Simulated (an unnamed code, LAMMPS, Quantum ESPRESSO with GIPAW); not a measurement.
# 39K and 73Ge NMR of a model of thiogermanate glass, part 3 of 3

LAMMPS, the unnamed code and Quantum ESPRESSO with GIPAW; PBE.

So far. Step 1 (Melt and quench): After the quench: O replaced by S; the volume is scaled by 1.85. Step 3 (Field gradients): ELF in the ac plane at fractional y = 0.160, with atoms of Ge and S within 0.2 Å of it. It is the smooth field of the valence electrons, not physical close to the nuclei.

**5. Magnetic response**

Level of this step: DFT, PBE, plane-wave PAW (pslibrary 1.0.0 recipes), scalar-relativistic, GIPAW shieldings (Quantum ESPRESSO with GIPAW).

A weak, long-wave magnetic field induces currents, and the field that they make at each nucleus is its shielding.

The input, nmr.in:

```
&inputgipaw
  job = 'nmr'
  prefix = 'x'
  tmp_dir = './tmp/'
  restart_mode = 'from_scratch'
  verbosity = 'low'
  q_gipaw = 0.01
  spline_ps = .true.
  conv_threshold = 1.0d-12
  use_nmr_macroscopic_shape = .false.
  pawproj(1) = .true.
  pawproj(2) = .true.
  pawproj(3) = .true.
/
```

The run is started by

```console
$ mpirun -np 4 gipaw.x -in nmr.in > nmr.out
```

Log:

```text
[banner, memory and clock lines left out]
[a note of our patched build left out]

     Parallelizing q-star over 1 images

     IMPORTANT: XC functional enforced from input :
     Exchange-correlation= PBE
                           (   1   4   3   4   0   0   0)
     Any further DFT definition will be discarded
     Please, verify this is what you really want

[...]
projs nearly linearly dependent: l=0  n1,n2= 1, 2  s=  0.99585241
[...]
alpha_pv=     58.7458 eV

     spline_ps is .false., expect some extrapolation errors

     q-space interpolation up to    60.00 Rydberg

     GIPAW job: nmr
     NMR macroscopic correction: no
[...]
Computing the magnetic susceptibility     isolve=0    ethr=  0.1000E-11
     Starting from scratch
     k-point #    1 of     4      pool #  1
[...]
End of magnetic susceptibility calculation

     f-sum rule (1st term):
          -187.4867          0.0060          0.0456
             0.0045       -187.2722         -0.0050
             0.0485         -0.0056       -187.5772

     f-sum rule (2nd term):
            -1.9940          0.0220          0.0145
             0.0220         -2.0230          0.0119
             0.0139          0.0114         -1.9751

     f-sum rule (should be  -189.4821):
          -189.4807          0.0281          0.0601
             0.0265       -189.2951          0.0069
             0.0624          0.0057       -189.5523

[... susceptibilities left out ...]
     Contributions to the NMR chemical shifts: -------------------------------

     Macroscopic shape contribution in ppm:                    0.00
             0.0000          0.0000          0.0000
             0.0000          0.0000          0.0000
             0.0000          0.0000          0.0000

     Core contribution in ppm:

     Atom  1  Ge  pos: (  0.409502  0.672083  0.451138)  core sigma:        2451.73
     Atom  2  Ge  pos: (  0.276226  0.445517  0.189080)  core sigma:        2451.73
     Atom  3  Ge  pos: (  0.122123  0.355654  0.889274)  core sigma:        2451.73
     Atom  4  Ge  pos: (  0.780174  0.250265  0.402603)  core sigma:        2451.73
     Atom  5  Ge  pos: (  1.024344  0.982024  0.665099)  core sigma:        2451.73
     Atom  6  Ge  pos: (  0.825580  0.624463  0.573352)  core sigma:        2451.73
     Atom  7  Ge  pos: (  0.468562  0.103668  0.315450)  core sigma:        2451.73
     Atom  8  K   pos: (  0.625569  0.328349  0.930503)  core sigma:        1193.41
     Atom  9  K   pos: (  0.226422  0.963784  1.021674)  core sigma:        1193.41
     Atom 10  K   pos: (  0.588304  0.956613  0.731809)  core sigma:        1193.41
     Atom 11  K   pos: (  0.815640  0.738402  0.085779)  core sigma:        1193.41
     Atom 12  S   pos: (  0.867626  0.868340  0.483544)  core sigma:         979.79
     Atom 13  S   pos: (  0.255934  0.185850  0.182660)  core sigma:         979.79
     Atom 14  S   pos: (  0.549246  0.235223  0.531223)  core sigma:         979.79
     Atom 15  S   pos: (  0.572345  0.605916  0.649026)  core sigma:         979.79
     Atom 16  S   pos: (  0.243464  0.567978  1.011193)  core sigma:         979.79
[...]
Atom 27  S   pos: (  0.265948  0.798775  0.663933)  core sigma:         979.79

     Bare contribution in ppm:

     Atom  1  Ge  pos: (  0.409502  0.672083  0.451138)  bare sigma:          25.89
[...]
Atom  2  Ge  pos: (  0.276226  0.445517  0.189080)  bare sigma:          25.84
[...]
Atom  3  Ge  pos: (  0.122123  0.355654  0.889274)  bare sigma:          25.56
[...]
Atom  4  Ge  pos: (  0.780174  0.250265  0.402603)  bare sigma:          24.14
[...]
Atom  5  Ge  pos: (  1.024344  0.982024  0.665099)  bare sigma:          25.49
[...]
Atom  6  Ge  pos: (  0.825580  0.624463  0.573352)  bare sigma:          25.46
[...]
Atom  3  Ge  pos: (  0.122123  0.355654  0.889274)  Total sigma:        1148.60
[...]
Ge      3    anisotropy:    525.93    eta:    0.2496
[...]
Atom  4  Ge  pos: (  0.780174  0.250265  0.402603)  Total sigma:        1166.96
[...]
Ge      4    anisotropy:    384.53    eta:    0.5571
[...]
Atom  5  Ge  pos: (  1.024344  0.982024  0.665099)  Total sigma:        1150.93
[...]
Ge      5    anisotropy:    317.59    eta:    0.0878
[...]
Atom  6  Ge  pos: (  0.825580  0.624463  0.573352)  Total sigma:        1204.46
[...]
Ge      6    anisotropy:    116.10    eta:    0.9100
[...]
Atom  7  Ge  pos: (  0.468562  0.103668  0.315450)  Total sigma:        1197.29
[...]
Ge      7    anisotropy:    374.40    eta:    0.2393
[...]
Atom  8  K   pos: (  0.625569  0.328349  0.930503)  Total sigma:        1197.16
[...]
K       8    anisotropy:    -26.67    eta:    0.3912
[...]
Atom  9  K   pos: (  0.226422  0.963784  1.021674)  Total sigma:        1185.91
[...]
K       9    anisotropy:     29.27    eta:    0.7308
[...]
Atom 10  K   pos: (  0.588304  0.956613  0.731809)  Total sigma:        1134.63
[...]
K      10    anisotropy:     69.61    eta:    0.8648
[...]
Atom 11  K   pos: (  0.815640  0.738402  0.085779)  Total sigma:        1179.06
[...]
K      11    anisotropy:    -40.87    eta:    0.8138
[...]
Atom 12  S   pos: (  0.867626  0.868340  0.483544)  Total sigma:         289.04
[...]
S      12    anisotropy:   -133.98    eta:    0.3009
[...]
Atom 13  S   pos: (  0.255934  0.185850  0.182660)  Total sigma:         247.46
[...]
S      13    anisotropy:    278.61    eta:    0.4656
[...]
Atom 14  S   pos: (  0.549246  0.235223  0.531223)  Total sigma:         181.15
[...]
S      14    anisotropy:   -376.78    eta:    0.3535
[...]
Atom 15  S   pos: (  0.572345  0.605916  0.649026)  Total sigma:         253.11
[...]
S      15    anisotropy:    382.43    eta:    0.4418
[...]
Atom 16  S   pos: (  0.243464  0.567978  1.011193)  Total sigma:         211.00
[...]
S      16    anisotropy:   -213.97    eta:    0.7812
[...]
Atom 17  S   pos: (  0.924554  0.329021  0.053111)  Total sigma:          45.72
[...]
S      17    anisotropy:   -348.48    eta:    0.2302
[...]
Atom 18  S   pos: (  0.521458  0.508699  0.228034)  Total sigma:          89.88
[...]
S      18    anisotropy:   -460.44    eta:    0.8172
[...]
Atom 19  S   pos: (  0.508748  0.865246  0.291749)  Total sigma:         154.66
[...]
S      19    anisotropy:   -327.09    eta:    0.8667
[...]
Atom 20  S   pos: (  0.992529  0.185922  0.534173)  Total sigma:         185.06
[...]
S      20    anisotropy:   -209.95    eta:    0.8480
[...]
Atom 21  S   pos: (  0.187174  0.539100  0.415052)  Total sigma:         -93.71
[...]
S      21    anisotropy:   -779.96    eta:    0.2019
[...]
Atom 22  S   pos: (  0.866208  0.496714  0.347339)  Total sigma:         255.56
[...]
S      22    anisotropy:   -246.88    eta:    0.6695
[...]
Atom 23  S   pos: (  0.283351  0.212013  0.768252)  Total sigma:         365.38
[...]
S      23    anisotropy:    520.49    eta:    0.2725
[...]
Atom 24  S   pos: (  0.699670  0.117991  0.187487)  Total sigma:         174.53
[...]
S      24    anisotropy:   -373.22    eta:    0.3472
[...]
Atom 25  S   pos: (  0.900359  0.556040  0.812636)  Total sigma:         338.39
[...]
S      25    anisotropy:   -225.17    eta:    0.7294
[...]
Atom 26  S   pos: (  0.905192  1.013871  0.884651)  Total sigma:         364.58
[...]
S      26    anisotropy:    246.96    eta:    0.4516
[...]
Atom 27  S   pos: (  0.265948  0.798775  0.663933)  Total sigma:         205.20
[...]
S      27    anisotropy:    193.70    eta:    0.4293
[...]
```

This build of gipaw.x prints that it isn't audited and that its numbers are no references by themselves.

The f-sum rule, a check on cutoff and mesh, is missed by at most 0.19 electrons on its diagonal, or 0.007 an atom.

**6. NMR parameters atom by atom**

A spectrum shows classes of sites and no single atoms, so each atom is labelled by its neighbours.

The shieldings hold no macroscopic shape term. Neighbours count within bond cut-offs, each next neighbour once, also across a shared edge; Qn counts bridges to any network cation, and angles are those at anions between two network cations; modifiers count anions within a fixed reach (Li 2.6, Na and Ca 3.0, Sr 3.2, Ba 3.4, K 3.45 Å to O), and bonds to H stay out of an anion's mean; (×n) marks like atoms. Qn is a tetrahedron with n bridging anions; a number in brackets is a coordination number. C_Q is for 39K, 73Ge and 33S.

| atom | surroundings | further | mean bond (Å) | bridge angle (°) | σ_iso (ppm) | span (ppm) | C_Q (MHz) | η_Q |
| --- | --- | --- | --- | --- | --- | --- | --- | --- |
| Ge1 | Ge[5] | next 4 Ge (a shared edge) | 2.377 | 108 | 1330 | 638 | 29.6 | 0.60 |
| Ge2 | Ge[4] | next 3 Ge (a shared edge) | 2.237 | 95 | 1191 | 312 | -12.92 | 0.36 |
| Ge3 | Ge[4] | next 2 Ge | 2.251 | 119 | 1149 | 570 | 59.3 | 0.55 |
| Ge4 | Ge[4] | next 3 Ge (a shared edge) | 2.270 | 94 | 1167 | 456 | 23.2 | 0.31 |
| Ge5 | Ge[4] | next 3 Ge | 2.241 | 111 | 1151 | 327 | 27.6 | 0.61 |
| Ge6 | Ge[4] | next 4 Ge | 2.262 | 114 | 1204 | 151 | 19.97 | 0.98 |
| Ge7 | Ge[4] | next 3 Ge (a shared edge) | 2.287 | 101 | 1197 | 404 | 15.50 | 0.93 |
| K8 | K[9] | - | 3.447 | - | 1197.2 | 30.1 | -2.25 | 0.45 |
| K9 | K[7] | - | 3.367 | - | 1185.9 | 36.4 | 2.32 | 0.57 |
| K10 | K[7] | - | 3.252 | - | 1134.6 | 89.7 | 3.74 | 0.48 |
| K11 | K[9] | - | 3.413 | - | 1179.1 | 52.0 | -2.72 | 1.00 |
| S12 | bridging Ge-S-Ge | near 2 K | 2.276 | 105 | 289.0 | 147.4 | 28.3 | 0.50 |
| S13 | bridging Ge-S-Ge | near 1 K | 2.258 | 104 | 247.5 | 321.9 | 29.6 | 0.67 |
| S14 | bridging Ge-S-Ge | near 2 K | 2.282 | 84 | 181.1 | 421.2 | 30.8 | 0.55 |
| S15 | bridging Ge-S-Ge | near 2 K | 2.280 | 111 | 253.1 | 438.8 | 27.1 | 0.75 |
| S16 | bridging Ge-S-Ge | near 3 K | 2.306 | 100 | 211.0 | 269.7 | 27.4 | 0.68 |
| S17 | non-bridging Ge-S | near 3 K | 2.168 | - | 45.7 | 375.2 | -26.5 | 0.15 |
| S18 | bridging Ge-S-Ge | near 2 K | 2.388 | 84 | 89.9 | 585.9 | 22.9 | 0.82 |
| S19 | bridging Ge-S-Ge | near 2 K | 2.316 | 133 | 154.7 | 421.6 | 28.9 | 0.89 |
| S20 | bridging Ge-S-Ge | - | 2.244 | 107 | 185.1 | 269.3 | 29.0 | 0.68 |
| S21 | bridging Ge-S-Ge | - | 2.247 | 91 | -93.7 | 832.4 | 30.2 | 0.70 |
| S22 | bridging Ge-S-Ge | near 1 K | 2.280 | 103 | 255.6 | 302.0 | 30.1 | 0.51 |
| S23 | non-bridging Ge-S | near 3 K | 2.132 | - | 365.4 | 567.8 | -30.3 | 0.14 |
| S24 | bridging Ge-S-Ge | near 3 K | 2.280 | 84 | 174.5 | 416.4 | 28.2 | 0.61 |
| S25 | bridging Ge-S-Ge | near 2 K | 2.294 | 137 | 338.4 | 279.9 | -28.8 | 0.89 |
| S26 | non-bridging Ge-S | near 4 K | 2.169 | - | 364.6 | 284.1 | -30.1 | 0.11 |
| S27 | bridging Ge-S-Ge | near 2 K | 2.353 | 121 | 205.2 | 221.4 | -24.9 | 0.87 |

Gathered by surroundings (P_Q = |C_Q| (1 + η²/3)^½):

| nucleus | surroundings | atoms | scale | mean (ppm) | range (ppm) | mean P_Q (MHz) |
| --- | --- | --- | --- | --- | --- | --- |
| 39K | K[7] | 2 | σ_iso | 1160.3 | 1134.6 to 1185.9 | 3.16 |
| 39K | K[9] | 2 | σ_iso | 1188.1 | 1179.1 to 1197.2 | 2.73 |
| 73Ge | Ge[4] | 6 | σ_iso | 1177 | 1149 to 1204 | 28.13 |
| 73Ge | Ge[5] | 1 | σ_iso | 1330 | - | 31.29 |
| 33S | bridging Ge-S-Ge | 13 | σ_iso | 191.6 | -93.7 to 338.4 | 30.41 |
| 33S | non-bridging Ge-S | 3 | σ_iso | 258.6 | 45.7 to 365.4 | 29.05 |

**7. Outcome**

| Item | Value |
| --- | --- |
| non-bridging anions per network cation | 0.43 |
| 39K, K with 7 neighbours | 2 atoms, mean σ_iso 1160.3 ppm, mean P_Q 3.16 MHz |
| 39K, K with 9 neighbours | 2 atoms, mean σ_iso 1188.1 ppm, mean P_Q 2.73 MHz |
| 73Ge, Ge with 4 neighbours | 6 atoms, mean σ_iso 1177 ppm, mean P_Q 28.13 MHz |
| 73Ge, Ge with 5 neighbours | 1 atom, mean σ_iso 1330 ppm, mean P_Q 31.29 MHz |
| 33S, bridging Ge-S-Ge | 13 atoms, mean σ_iso 191.6 ppm, mean P_Q 30.41 MHz |
| 33S, non-bridging Ge-S | 3 atoms, mean σ_iso 258.6 ppm, mean P_Q 29.05 MHz |

What this shows: The 27 atoms fall into 6 classes of surroundings; 39K covers σ_iso 1134.6 to 1197.2 ppm over K[7] and K[9]. Higher coordination shields Ge: the mean shift (read from the shieldings) drops by 153 ppm for each further neighbour, judged on single atoms in some classes. The cell shrank by 10.5 % in volume. Not shown: 1 further run without a result: gipaw.x (files without GIPAW data) reached its time limit. The shares of structural units belong to this one small cell, cooled at 100 K/ps, and are not those of a real glass; strain and the lack of motion tend to raise C_Q of tetrahedral and modifier sites. The network was inherited from an oxide model and only relaxed after the swap, so homopolar bonds and edge-sharing tetrahedra are likely too rare. The k mesh (2×2×2, shifted) is coarse and was not converged for this cell.

[Banner, clock, file and message-heading lines were taken out of the pw.x and gipaw.x logs.]

[Logs are printed without paths, hosts, clocks, repeated set-up lines and the standing remarks that a program may print on its own settings, such as how far it seeks lower states.]

[Hosts, paths, dates, database ids (printed as entryN), source tags and the programs' standing remarks are cut or masked in the printed files.]

[Where a shifted k mesh is named, it is that of the shielding runs; field gradients and relaxations by the unnamed code can have run on the unshifted mesh.]

[This study's Quantum ESPRESSO runs used a patched development version (8.0dev).]
